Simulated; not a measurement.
# Simulated STM of Fe monolayer on Ta(100), started ferromagnetic, part 2 of 3

What would an STM show on Fe monolayer on Ta(100), started ferromagnetic at several biases?

Plane-wave DFT, PBE, built-in PAW (the session's first sound run).

So far, work function, upper face (eV): step 2 (relaxation) 4.22.

## 3. Band densities for the images

This step: plane-wave DFT, PBE, built-in PAW; Tersoff-Hamann images.

In the Tersoff-Hamann model the current follows the density of the states between the Fermi level and the bias, at the tip's place. That density is a faint tail, so the mesh is dense, empty bands are added and converged tightly, and narrow windows give the spectrum.

Contents of input.yaml:

```yaml
crystal:
  lattice:
    - [4.6810468915, 0.0, 0.0]
    - [0.0, 4.6810468915, 0.0]
    - [0.0, 0.0, 25.0530352941]
  atoms:
    - { symbol: Ta, position: [0.0, 0.5, 0.3392802469] }
    - { symbol: Ta, position: [0.5, 0.0, 0.3392802469] }
    - { symbol: Ta, position: [0.0, 0.0, 0.4053401067] }
    - { symbol: Ta, position: [0.5, 0.5, 0.4053401067] }
    - { symbol: Ta, position: [0.0, 0.5, 0.4701189635] }
    - { symbol: Ta, position: [0.5, 0.0, 0.4701189635] }
    - { symbol: Ta, position: [0.0, 0.0, 0.5374168395] }
    - { symbol: Ta, position: [0.5, 0.5, 0.5374168395] }
    - { symbol: Ta, position: [0.0, 0.5, 0.6054706686] }
    - { symbol: Ta, position: [0.5, 0.0, 0.6054706686] }
    - { symbol: Fe, position: [0.0, 0.0, 0.6518866853], spin: 3.0 }
    - { symbol: Fe, position: [0.5, 0.5, 0.6518866853], spin: 3.0 }
magnetization:
  spin_polarized: true
kpoints:
  mp_grid: { grid: [14, 14, 1] }
hamiltonian:
  xc: pbe
scf:
  occupations: { method: fermi_dirac, width: 0.05 }
  convergence: { dr2_threshold: 1.0e-09 }
  n_extra_bands: 25
efield:
  axis: 3
  dipole_correction: true
  ramp_position: 0.97
  ramp_width: 0.06
output:
  band_densities:
    - { e_range: [-0.1, 0] }
    - { e_range: [-0.5, 0] }
    - { e_range: [-1.0, 0] }
    - { e_range: [0, 0.1] }
    - { e_range: [0, 0.5] }
    - { e_range: [0, 1.0] }
    - { e_range: [-2.0, -1.8] }
    - { e_range: [-1.8, -1.6] }
    - { e_range: [-1.6, -1.4] }
    - { e_range: [-1.4, -1.2] }
    - { e_range: [-1.2, -1.0] }
    - { e_range: [-1.0, -0.8] }
    - { e_range: [-0.8, -0.6] }
    - { e_range: [-0.6, -0.4] }
    - { e_range: [-0.4, -0.2] }
    - { e_range: [-0.2, 0.0] }
    - { e_range: [0.0, 0.2] }
    - { e_range: [0.2, 0.4] }
    - { e_range: [0.4, 0.6] }
    - { e_range: [0.6, 0.8] }
    - { e_range: [0.8, 1.0] }
    - { e_range: [1.0, 1.2] }
    - { e_range: [1.2, 1.4] }
    - { e_range: [1.4, 1.6] }
    - { e_range: [1.6, 1.8] }
    - { e_range: [1.8, 2.0] }
  band_residual_tolerance: 0.0001
  dos: { projected: true, e_range: [-5, 4] }
  write_potential: true
  write_density: true
  volumetric_format: npy
```

The run is started by

```
> dft run input.yaml --threads 4 --pin off --max-ram 6144MiB --backend cpu --events-out ev --progress --plain --runs-dir out
```

Numbers of over 12 decimals in the logs are rounded to 6 here.

The program printed:

```text
[...]
Crystal: 12 atoms, lattice volume = 548.967 Å³
Basis set: ecut = 420 eV, 10723 PW (Γ)
Bands: 106, of which v1, the nominal top of the filled ones, is band 81 counted from 1 (80 counted from 0)
Symmetry: 16 space group operations
k-points: 36 of 196
[...]
Starting moments: Σ|m| = 6 μB on 2 of 12 sites
[...]
SCF iter   1: F=—  HF=-108284.791191 eV  |F-HF|=—  |Δ(HF+E_count)|=         —  Δρ=2.41e-2 (↑2.41e-2 ↓2.22e-2)  dr2=1.23e2  dr2_m=2.08e-1  M=4.926 μB ∫|m|=6.219 μB  β_m=1.00  ethr=3.10e-3  p=0.000 e·Å  D=1.30e-6 V/Å  ΔV_dip=-0.00 eV  dr2_dipole=5.53e0  V_vac-E_F(+/−)=7.35/7.35 eV  ⟨swp⟩=9.0  Hψ=36034  notcnv=0  defer=93
[...]
SCF iter  17: F=-108276.642361 eV  HF=-108276.642361 eV  |F-HF|=4.51e-10  |Δ(HF+E_count)|=  5.82e-10  Δρ=2.43e-7 (↑7.03e-8 ↓2.43e-7)  dr2=5.15e-10  dr2_m=8.72e-11  M=3.924 μB ∫|m|=5.921 μB  ethr=1.00e-12  p=-0.026 e·Å  D=-8.61e-3 V/Å  ΔV_dip=0.22 eV  dr2_dipole=7.40e-11  V_vac-E_F(+/−)=4.21/4.00 eV  ⟨swp⟩=19.9  Hψ=38161  notcnv=0
SCF 1 converged in 17 iterations: F = -108276.642361 eV  dr2 = 5.15e-10
[...]
solved again in the potential of the output density, not every published eigenvalue holds within its bar: in spin ↑, 289 eigenvalues moved, the lowest at band 0; the one that moved furthest (k=0, band 1), published at -83.521 eV, moved by 0.00015 eV, against a bar of 0.00013 eV; in spin ↓, 288 eigenvalues moved, the lowest at band 0; the one that moved furthest (k=0, band 1), published at -81.067 eV, moved by 0.00014 [...]
[...]
NSCF: frozen V_eff on 10 k-points
efield: sawtooth ramp at fractional position 0.9700 (kept from the solve that this one continues, or follows in the run), width 0.0600; the density the first Hamiltonian is built on has a dipole p = -0.026 e·Å; the dipole correction subtracts the counter field D = -8.61e-3 V/Å, which shifts the + side's vacuum level by +0.22 eV against the − side's; the planar-averaged density in the ramp window peaks in size at 7.7e-6 e/Å³
SCF converged after 17 iterations
Magnetization: 3.9235 μB (82.9618 up, 79.0382 down)
Absolute magnetization: 5.9259 μB (∫|ρ↑−ρ↓|, with the PAW one-centre terms)
[...]
Per-site moments (μB) at R_I (Å): [(0.010587, 1.182449), (0.010587, 1.182449), (-0.010597, 1.174856), (-0.010597, 1.174856), (0.0050632, 1.174856), (0.0050632, 1.174856), (0.083587, 1.182975), (0.083587, 1.182975), (-0.222741, 1.078062), (-0.222741, 1.078062), (2.170945, 1.078062), (2.170945, 1.078062)]
Free energy (F): -108276.642361 eV
[...]
Internal energy: -108276.517799 eV  (E = F + TS)
E sigma→0 (E₀):  -108276.580080 eV
Entropy (-TS):   -0.124561 eV (-10.380 meV/atom)
Fermi energy:    4.543813 eV
Dipole field:    D = -0.008620 V/Å  (p = -0.026153 e·Å, saw-weighted, corrected)
Work function:   Φ+ = 4.2137 eV   Φ− = 3.9978 eV
[...]
--- Band table (eV; the first three rows and the last of 72) ---
  k-point 0 ↑: bands = [... 77 lower, 3.8492, 4.4171, 4.4171, 4.4415, 5.0131, 5.0131, 5.0472, 5.0472, ... 21 higher]
  k-point 1 ↑: bands = [... 77 lower, 3.8099, 4.3021, 4.3980, 4.4209, 4.9216, 4.9342, 5.0274, 5.0506, ... 21 higher]
  k-point 2 ↑: bands = [... 77 lower, 3.7096, 4.0164, 4.3233, 4.3311, 4.7079, 4.7664, 4.9732, 5.0441, ... 21 higher]
  k-point 35 ↓: bands = [... 77 lower, 4.6787, 4.7412, 4.7412, 4.8371, 4.8371, 5.0502, 5.0502, 5.5395, ... 21 higher]
--- Band densities, each state counted as filled ---
  window                                       electrons  max residual (eV)  cut levels
  e_range: [-0.1, 0]                 0.632653 + 0.744898             2.8e-6           0
  e_range: [-0.5, 0]                 3.117347 + 3.204082             2.8e-6           0
  e_range: [-1, 0]                   7.367347 + 8.096939             2.8e-6           0
  e_range: [0, 0.1]                  0.693878 + 0.948980             3.3e-6           0
  e_range: [0, 0.5]                  3.908163 + 4.938776             2.3e-5           0
  e_range: [0, 1]                    7.035714 + 8.795918             4.9e-5           0
  e_range: [-2, -1.8]                1.918367 + 1.219388             2.4e-6           0
  e_range: [-1.8, -1.6]              1.040816 + 2.372449             2.3e-6           0
  e_range: [-1.6, -1.4]              1.397959 + 1.969388             2.1e-6           0
  e_range: [-1.4, -1.2]              1.806122 + 2.015306             2.2e-6           0
  e_range: [-1.2, -1]                1.566327 + 2.000000             2.6e-6           0
  e_range: [-1, -0.8]                1.877551 + 1.673469             2.5e-6           0
  e_range: [-0.8, -0.6]              1.678571 + 2.423469             2.5e-6           0
  e_range: [-0.6, -0.4]              1.408163 + 1.387755             2.6e-6           0
  e_range: [-0.4, -0.2]              1.224490 + 1.285714             2.6e-6           0
  e_range: [-0.2, 0]                 1.178571 + 1.326531             2.8e-6           0
  e_range: [0, 0.2]                  1.500000 + 2.030612             7.1e-6           0
  e_range: [0.2, 0.4]                1.561224 + 2.117347             1.0e-5           0
  e_range: [0.4, 0.6]                1.428571 + 1.709184             4.9e-5           0
  e_range: [0.6, 0.8]                1.153061 + 1.448980             4.0e-5           0
  e_range: [0.8, 1]                  1.392857 + 1.489796             3.2e-5           0
  e_range: [1, 1.2]                  1.056122 + 1.183673             3.3e-5           0
  e_range: [1.2, 1.4]                0.540816 + 0.704082             2.5e-5           0
  e_range: [1.4, 1.6]                0.500000 + 0.418367             2.3e-5           0
  e_range: [1.6, 1.8]                0.780612 + 1.331633             4.9e-5           0
  e_range: [1.8, 2]                  1.500000 + 2.127551             3.4e-5           0
```

It took 4.1 min on 4 threads of Intel Xeon Platinum 8259CL at 2.50GHz (Skylake/Cascade Lake), shared host; peak memory 4.4 GiB; 16 min of CPU time.

This step gave:

```yaml
energy_at_zero_smearing: -108276.5801 eV
total_moment: 3.924 μB
work_function_upper_face: 4.214 eV
work_function_lower_face: 3.998 eV
dipole_along_the_normal: -0.02615 e·Å
decay_constant_at_minus_0p1_v: 1.131 Å⁻¹
decay_constant_at_minus_0p5_v: 1.121 Å⁻¹
decay_constant_at_minus_1_v: 1.120 Å⁻¹
decay_constant_at_plus_0p1_v: 1.155 Å⁻¹
decay_constant_at_plus_0p5_v: 1.078 Å⁻¹
decay_constant_at_plus_1_v: 1.042 Å⁻¹
step_between_the_vacuum_levels: 0.2160 eV
```

Tip height over the top atom over a1 and a2. Constant current at the density 3.797e-06 e/Å^3, sample bias +0.1 V, tip polarisation 0.4 along the up spin.

Ten even steps from '0' (4.469 Å) to '9' (4.527 Å):
```
9987531000135789
8876532111235678
7766543333345667
5555555555555555
3334566777665433
1123567888765321
0013578999875310
0013578999875310
0013578999875310
1123567888765321
3334566777665433
5555555555555555
7766543333345667
8876532111235678
9987531000135789
9987531000135789
```
Columns: a1 from 0 to 0.938; rows upwards: a2 from 0 to 0.938.

Tip height over the top atom over a1 and a2. Constant current at the density 1.396e-05 e/Å^3, sample bias +0.5 V.

Ten even steps from '_' (4.476 Å) to '@' (4.520 Å):
```
@@@@%%##++--::______::--++##%%@@
%%%%##**++==::::..::::==++**##%%
####****++====------====++****##
++++++++++++++++++++++++++++++++
----====++****######****++====--
..::::==++**##%%%%%%##**++==::::
____::--++##%%@@@@@@%%##++--::__
____..--++##%%@@@@@@%%##++--..__
____::--++##%%@@@@@@%%##++--::__
..::::==++**##%%%%%%##**++==::::
----====++****######****++====--
++++++++++++++++++++++++++++++++
####****++====------====++****##
%%%%##**++==::::..::::==++**##%%
@@@@%%##++--::______::--++##%%@@
@@@@%%##++--..______..--++##%%@@
```
Columns: a1 from 0 to 0.938; rows upwards: a2 from 0 to 0.938.

Tip height over the top atom over a1 and a2. Constant current at the density 8.783e-04 e/Å^3, sample bias +1 V.

Ten even steps from '0' (2.87 Å) to '9' (3.10 Å):
```
9987532000235789
8876542212245678
7766544333445667
5555555555555555
3344566777665443
1224567888765422
0023578999875320
0013578999875310
0023578999875320
1224567888765422
3344566777665443
5555555555555555
7766544333445667
8876542212245678
9987532000235789
9987531000135789
```
Columns: a1 from 0 to 0.938; rows upwards: a2 from 0 to 0.938.

Tip height over the top atom over a1 and a2. Constant current at the density 8.249e-06 e/Å^3, sample bias -0.5 V, tip polarisation 0.4 along the up spin.

Ten even steps from '_' (4.479 Å) to '@' (4.519 Å):
```
@@@@%%**++--::______::--++**%%@@
%%%%##**++--::::..::::--++**##%%
##******++==----------==++******
++++++++++++++++++++++++++++++++
------==++******##******++==----
..::::--++**##%%%%%%##**++--::::
____::--++**%%@@@@@@%%**++--::__
____..--++##%%@@@@@@%%##++--..__
____::--++**%%@@@@@@%%**++--::__
..::::--++**##%%%%%%##**++--::::
------==++******##******++==----
++++++++++++++++++++++++++++++++
##******++==----------==++******
%%%%##**++--::::..::::--++**##%%
@@@@%%**++--::______::--++**%%@@
@@@@%%##++--..______..--++##%%@@
```
Columns: a1 from 0 to 0.938; rows upwards: a2 from 0 to 0.938.

Density over a1 and a2. Constant height 4.5 Å over the top atom, sample bias -0.1 V.

Values in units of 1e-6 e/Å³, 16 rows by 16 columns:
```
2.5 2.5 2.5 2.5 2.5 2.5 2.5 2.5 2.4 2.5 2.5 2.5 2.5 2.5 2.5 2.5
2.5 2.5 2.5 2.5 2.5 2.5 2.5 2.5 2.5 2.5 2.5 2.5 2.5 2.5 2.5 2.5
2.5 2.5 2.5 2.5 2.5 2.5 2.5 2.5 2.5 2.5 2.5 2.5 2.5 2.5 2.5 2.5
2.5 2.5 2.5 2.5 2.5 2.5 2.5 2.5 2.5 2.5 2.5 2.5 2.5 2.5 2.5 2.5
2.5 2.5 2.5 2.5 2.5 2.5 2.5 2.5 2.5 2.5 2.5 2.5 2.5 2.5 2.5 2.5
2.5 2.5 2.5 2.5 2.5 2.5 2.5 2.5 2.5 2.5 2.5 2.5 2.5 2.5 2.5 2.5
2.4 2.5 2.5 2.5 2.5 2.5 2.5 2.5 2.5 2.5 2.5 2.5 2.5 2.5 2.5 2.5
2.4 2.4 2.5 2.5 2.5 2.5 2.5 2.5 2.5 2.5 2.5 2.5 2.5 2.5 2.5 2.4
2.4 2.5 2.5 2.5 2.5 2.5 2.5 2.5 2.5 2.5 2.5 2.5 2.5 2.5 2.5 2.5
2.5 2.5 2.5 2.5 2.5 2.5 2.5 2.5 2.5 2.5 2.5 2.5 2.5 2.5 2.5 2.5
2.5 2.5 2.5 2.5 2.5 2.5 2.5 2.5 2.5 2.5 2.5 2.5 2.5 2.5 2.5 2.5
2.5 2.5 2.5 2.5 2.5 2.5 2.5 2.5 2.5 2.5 2.5 2.5 2.5 2.5 2.5 2.5
2.5 2.5 2.5 2.5 2.5 2.5 2.5 2.5 2.5 2.5 2.5 2.5 2.5 2.5 2.5 2.5
2.5 2.5 2.5 2.5 2.5 2.5 2.5 2.5 2.5 2.5 2.5 2.5 2.5 2.5 2.5 2.5
2.5 2.5 2.5 2.5 2.5 2.5 2.5 2.5 2.4 2.5 2.5 2.5 2.5 2.5 2.5 2.5
2.5 2.5 2.5 2.5 2.5 2.5 2.5 2.4 2.4 2.4 2.5 2.5 2.5 2.5 2.5 2.5
```
Columns: a1 from 0 to 0.938; rows upwards: a2 from 0 to 0.938.

Local density of states 4 A over the top atom against energy, zero at the Fermi level; values in e/(Å³ eV):

| energy (eV) | mean over the cell | over the first top atom | over the second top atom | over Fe (atom 11) | over Ta (atom 9) |
| --- | --- | --- | --- | --- | --- |
| -1.90 | 3.6e-6 | 4.1e-6 | 4.1e-6 | 4.1e-6 | 3.3e-6 |
| -1.70 | 2.0e-6 | 1.6e-6 | 1.6e-6 | 1.6e-6 | 2.3e-6 |
| -1.50 | 2.2e-6 | 1.4e-6 | 1.4e-6 | 1.4e-6 | 3.0e-6 |
| -1.30 | 1.8e-6 | 1.3e-6 | 1.3e-6 | 1.3e-6 | 2.3e-6 |
| -1.10 | 1.4e-5 | 1.4e-5 | 1.4e-5 | 1.4e-5 | 1.4e-5 |
| -0.90 | 4.0e-5 | 4.3e-5 | 4.3e-5 | 4.3e-5 | 3.8e-5 |
| -0.70 | 5.4e-5 | 5.5e-5 | 5.5e-5 | 5.5e-5 | 5.4e-5 |
| -0.50 | 5.7e-5 | 6.0e-5 | 6.0e-5 | 6.0e-5 | 5.5e-5 |
| -0.30 | 3.7e-5 | 4.0e-5 | 4.0e-5 | 4.0e-5 | 3.6e-5 |
| -0.10 | 5.1e-5 | 5.2e-5 | 5.2e-5 | 5.2e-5 | 5.1e-5 |
| -0.05 | 7.8e-5 | 8.0e-5 | 8.0e-5 | 8.0e-5 | 7.6e-5 |
| 0.05 | 9.8e-5 | 1.1e-4 | 1.1e-4 | 1.1e-4 | 9.1e-5 |
| 0.10 | 8.1e-5 | 8.5e-5 | 8.5e-5 | 8.5e-5 | 7.6e-5 |
| 0.30 | 6.5e-5 | 6.8e-5 | 6.8e-5 | 6.8e-5 | 6.0e-5 |
| 0.50 | 1.2e-4 | 1.3e-4 | 1.3e-4 | 1.3e-4 | 1.1e-4 |
| 0.70 | 1.6e-4 | 1.8e-4 | 1.8e-4 | 1.8e-4 | 1.5e-4 |
| 0.90 | 1.4e-4 | 1.6e-4 | 1.6e-4 | 1.6e-4 | 1.2e-4 |
| 1.10 | 9.8e-5 | 1.1e-4 | 1.1e-4 | 1.1e-4 | 8.9e-5 |
| 1.30 | 4.4e-5 | 4.8e-5 | 4.8e-5 | 4.8e-5 | 4.0e-5 |
| 1.50 | 3.6e-5 | 4.2e-5 | 4.2e-5 | 4.2e-5 | 3.0e-5 |
| 1.70 | 4.6e-5 | 7.5e-5 | 7.5e-5 | 7.5e-5 | 1.7e-5 |
| 1.90 | 5.7e-5 | 6.7e-5 | 6.7e-5 | 6.7e-5 | 4.9e-5 |

Table of spin polarisation of the vacuum states at 4 A by energy, zero at the Fermi level:

| energy (eV) | mean over the cell | over the first top atom | over the second top atom | over Fe (atom 11) | over Ta (atom 9) |
| --- | --- | --- | --- | --- | --- |
| -1.90 | 0.344 | 0.555 | 0.555 | 0.555 | 0.148 |
| -1.70 | -0.758 | -0.638 | -0.638 | -0.638 | -0.828 |
| -1.50 | -0.726 | -0.584 | -0.584 | -0.584 | -0.832 |
| -1.30 | -0.410 | 0.0865 | 0.0865 | 0.0865 | -0.703 |
| -1.10 | 0.736 | 0.866 | 0.866 | 0.866 | 0.610 |
| -0.90 | 0.881 | 0.903 | 0.903 | 0.903 | 0.854 |
| -0.70 | 0.442 | 0.557 | 0.557 | 0.557 | 0.331 |
| -0.50 | 0.629 | 0.716 | 0.716 | 0.716 | 0.542 |
| -0.30 | 0.449 | 0.565 | 0.565 | 0.565 | 0.335 |
| -0.10 | 0.375 | 0.488 | 0.488 | 0.488 | 0.274 |
| -0.05 | 0.536 | 0.664 | 0.664 | 0.664 | 0.421 |
| 0.05 | 0.610 | 0.690 | 0.690 | 0.690 | 0.548 |
| 0.10 | 0.612 | 0.723 | 0.723 | 0.723 | 0.531 |
| 0.30 | -0.0196 | 0.0838 | 0.0838 | 0.0838 | -0.115 |
| 0.50 | -0.573 | -0.476 | -0.476 | -0.476 | -0.680 |
| 0.70 | -0.758 | -0.702 | -0.702 | -0.702 | -0.824 |
| 0.90 | -0.589 | -0.575 | -0.575 | -0.575 | -0.637 |
| 1.10 | -0.706 | -0.766 | -0.766 | -0.766 | -0.649 |
| 1.30 | -0.504 | -0.619 | -0.619 | -0.619 | -0.372 |
| 1.50 | -0.434 | -0.485 | -0.485 | -0.485 | -0.350 |
| 1.70 | -0.505 | -0.648 | -0.648 | -0.648 | 0.161 |
| 1.90 | 0.110 | -0.112 | -0.112 | -0.112 | 0.417 |

States from 0 to 0.1 eV. The planar mean of the window's density by height over the top atom:

| height over the top atom (Å) | planar mean of the window's density (e/Å³) |
| --- | --- |
| 1.50 | 0.00218 |
| 1.75 | 0.00135 |
| 2.00 | 8.1e-4 |
| 2.25 | 4.8e-4 |
| 2.50 | 2.8e-4 |
| 2.75 | 1.6e-4 |
| 3.00 | 9.5e-5 |
| 3.25 | 5.4e-5 |
| 3.50 | 3.1e-5 |
| 3.75 | 1.7e-5 |
| 4.00 | 9.8e-6 |
| 4.25 | 5.5e-6 |
| 4.50 | 3.1e-6 |
| 4.75 | 1.7e-6 |
| 5.00 | 9.3e-7 |
| 5.25 | 5.1e-7 |
| 5.50 | 2.8e-7 |
| 5.75 | 1.6e-7 |
| 6.00 | 8.5e-8 |
| 6.25 | 4.7e-8 |
| 6.50 | 2.6e-8 |
| 6.75 | 1.4e-8 |
| 7.00 | 7.6e-9 |

Projected DOS per atom over height of the atomic layer and energy from the Fermi level. Layers: Ta2 Ta2 Ta2 Ta2 Ta2 Fe2 from below.

Ten even steps from '0' (0.14 states/eV) to '9' (3.84 states/eV), each cell a mean:
```
122220
123210
112220
211120
412142
200011
200021
410123
821213
211225
312213
424324
334334
332224
221229
010127
121235
332223
111111
011110
001110
000000
```
Columns: height of the atomic layer (Å) from 8.5 to 16.3 (not evenly spaced); rows upwards: energy from the Fermi level (eV) from -4.97 to 3.78.

Site moment by atom:

| atom | site moment (μB) |
| --- | --- |
| Ta1 | 0.01 |
| Ta2 | 0.01 |
| Ta3 | -0.01 |
| Ta4 | -0.01 |
| Ta5 | 0.01 |
| Ta6 | 0.01 |
| Ta7 | 0.08 |
| Ta8 | 0.08 |
| Ta9 | -0.22 |
| Ta10 | -0.22 |
| Fe11 | 2.17 |
| Fe12 | 2.17 |

Spin density in the ca plane at fractional y = 0.000, with atoms of Ta and Fe within 0.2 Å of it.

Ten even steps from '0' (-0.1 e/Å³) to '9' (4.3 e/Å³), each cell a mean:
```
00000000000000000000001462000000000000000000
00000000000000000000000000000000000000000000
00000000000000000000000000000000000000000000
00000000000000000000000000000000000000000000
00000000000000000000000000000000000000000000
00000000000000000000000000000000000000000000
00000000000000000000000000000000000000000000
00000000000000000000000000000000000000000000
00000000000000000000000000000000000000000000
00000000000000000000000000000000000000000000
00000000000000000000000121000000000000000000
00000000000000000000001793000000000000000000
```
Columns run along c (16.0 Å, from fractional 0.31 to 0.95 of the cell), rows up along a (4.7 Å). Atoms in or near the plane, at fractional coordinates: Ta at (0.34, 0.50), Ta at (0.41, 0.00), Ta at (0.47, 0.50), Ta at (0.54, 0.00), Ta at (0.61, 0.50), Fe at (0.65, 0.00).

Band density in the ca plane at fractional y = 0.000, with atoms of Ta and Fe within 0.2 Å of it.

Ten steps, logarithmic in the rise over the least value, from '0' (0.00 Å⁻³) to '9' (0.24 Å⁻³), each cell a mean:
```
11111343322222334431115887421000000000000000
11122332332223344432123444321000000000000000
11222221222222333322222222211000000000000000
22233211122333332223332222110000000000000000
24333211123343322223333221110000000000000000
23323210023332222223333211110000000000000000
24333210123332222223333211110000000000000000
23333211123333322223333222110000000000000000
12222211122222333222222222210000000000000000
11122222222222334332222223211000000000000000
11112333332223344432124666321000000000000000
11111232311222233331115997321000000000000000
```
Columns run along c (16.0 Å, from fractional 0.31 to 0.95 of the cell), rows up along a (4.7 Å). Atoms in or near the plane, at fractional coordinates: Ta at (0.34, 0.50), Ta at (0.41, 0.00), Ta at (0.47, 0.50), Ta at (0.54, 0.00), Ta at (0.61, 0.50), Fe at (0.65, 0.00).

(Continued in part 3 of 3.)

[Logs are printed without paths, hosts, clocks, repeated set-up lines and the standing remarks that a program may print on its own settings, such as how far it seeks lower states.]

[Hosts, paths, dates, database ids (printed as entryN), source tags and the programs' standing remarks are cut or masked in the printed files.]
